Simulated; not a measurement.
Computed results, one entry a study.

```xyz
8
Lattice="3.898 0.000 0.000 -1.949 3.376 0.000 0.000 0.000 26.856" Properties=species:S:1:pos:R:3 subject="H-SiSi-F chair bilayer (like faces together) in a perpendicular field" method="plane-wave DFT, PBE-D3(BJ), built-in PAW (and 10 further levels or steps)" program="unnamed code" settings_of_one_run="cutoff 420 eV, 18×18×1 k-mesh, smearing width 0.05 eV, 2 layers, stack H-SiSi-F chair bilayer (like faces together), PAW set soft 2" cost="18 runs, 7.8 min in all on 4 threads of Arm Neoverse V1, shared host (the runs of this entry)" notes="The program’s warnings: xc potential rough in thin density. Across the functionals the thickness runs from 6.67 to 6.94 Å; those runs use a coarser k-mesh, so they are to be compared with each other. Semilocal functionals give gaps that are too small, and excitons are not included." gap_without_field="1.52 eV" ionisation_energy_upper_face="6.78 eV" electron_affinity_upper_face="5.26 eV" equivalent_conductor_thickness_atoms_held="6.86 Å" equivalent_conductor_thickness_atoms_relaxed="7.16 Å" equivalent_conductor_thickness_lda="6.94 Å" equivalent_conductor_thickness_pbe="6.86 Å" equivalent_conductor_thickness_r2scan="6.73 Å" equivalent_conductor_thickness_hse06="6.67 Å"
F     1.949    1.125    9.000
Si    1.949    1.125   10.621
Si    0.000    2.250   11.331
H     0.000    2.250   12.831
F     0.000    0.000   17.856
Si    0.000    0.000   16.235
Si    1.949    1.125   15.525
H     1.949    1.125   14.025
```

[Logs are printed without paths, hosts, clocks, repeated set-up lines and the standing remarks that a program may print on its own settings, such as how far it seeks lower states.]

[Hosts, paths, dates, database ids (printed as entryN), source tags and the programs' standing remarks are cut or masked in the printed files.]

[Maps of the electrostatic potential energy from the program leave out the sawtooth potential of an applied field or a dipole correction, so their vacuum need not be flat; planar profiles and work functions include it.]
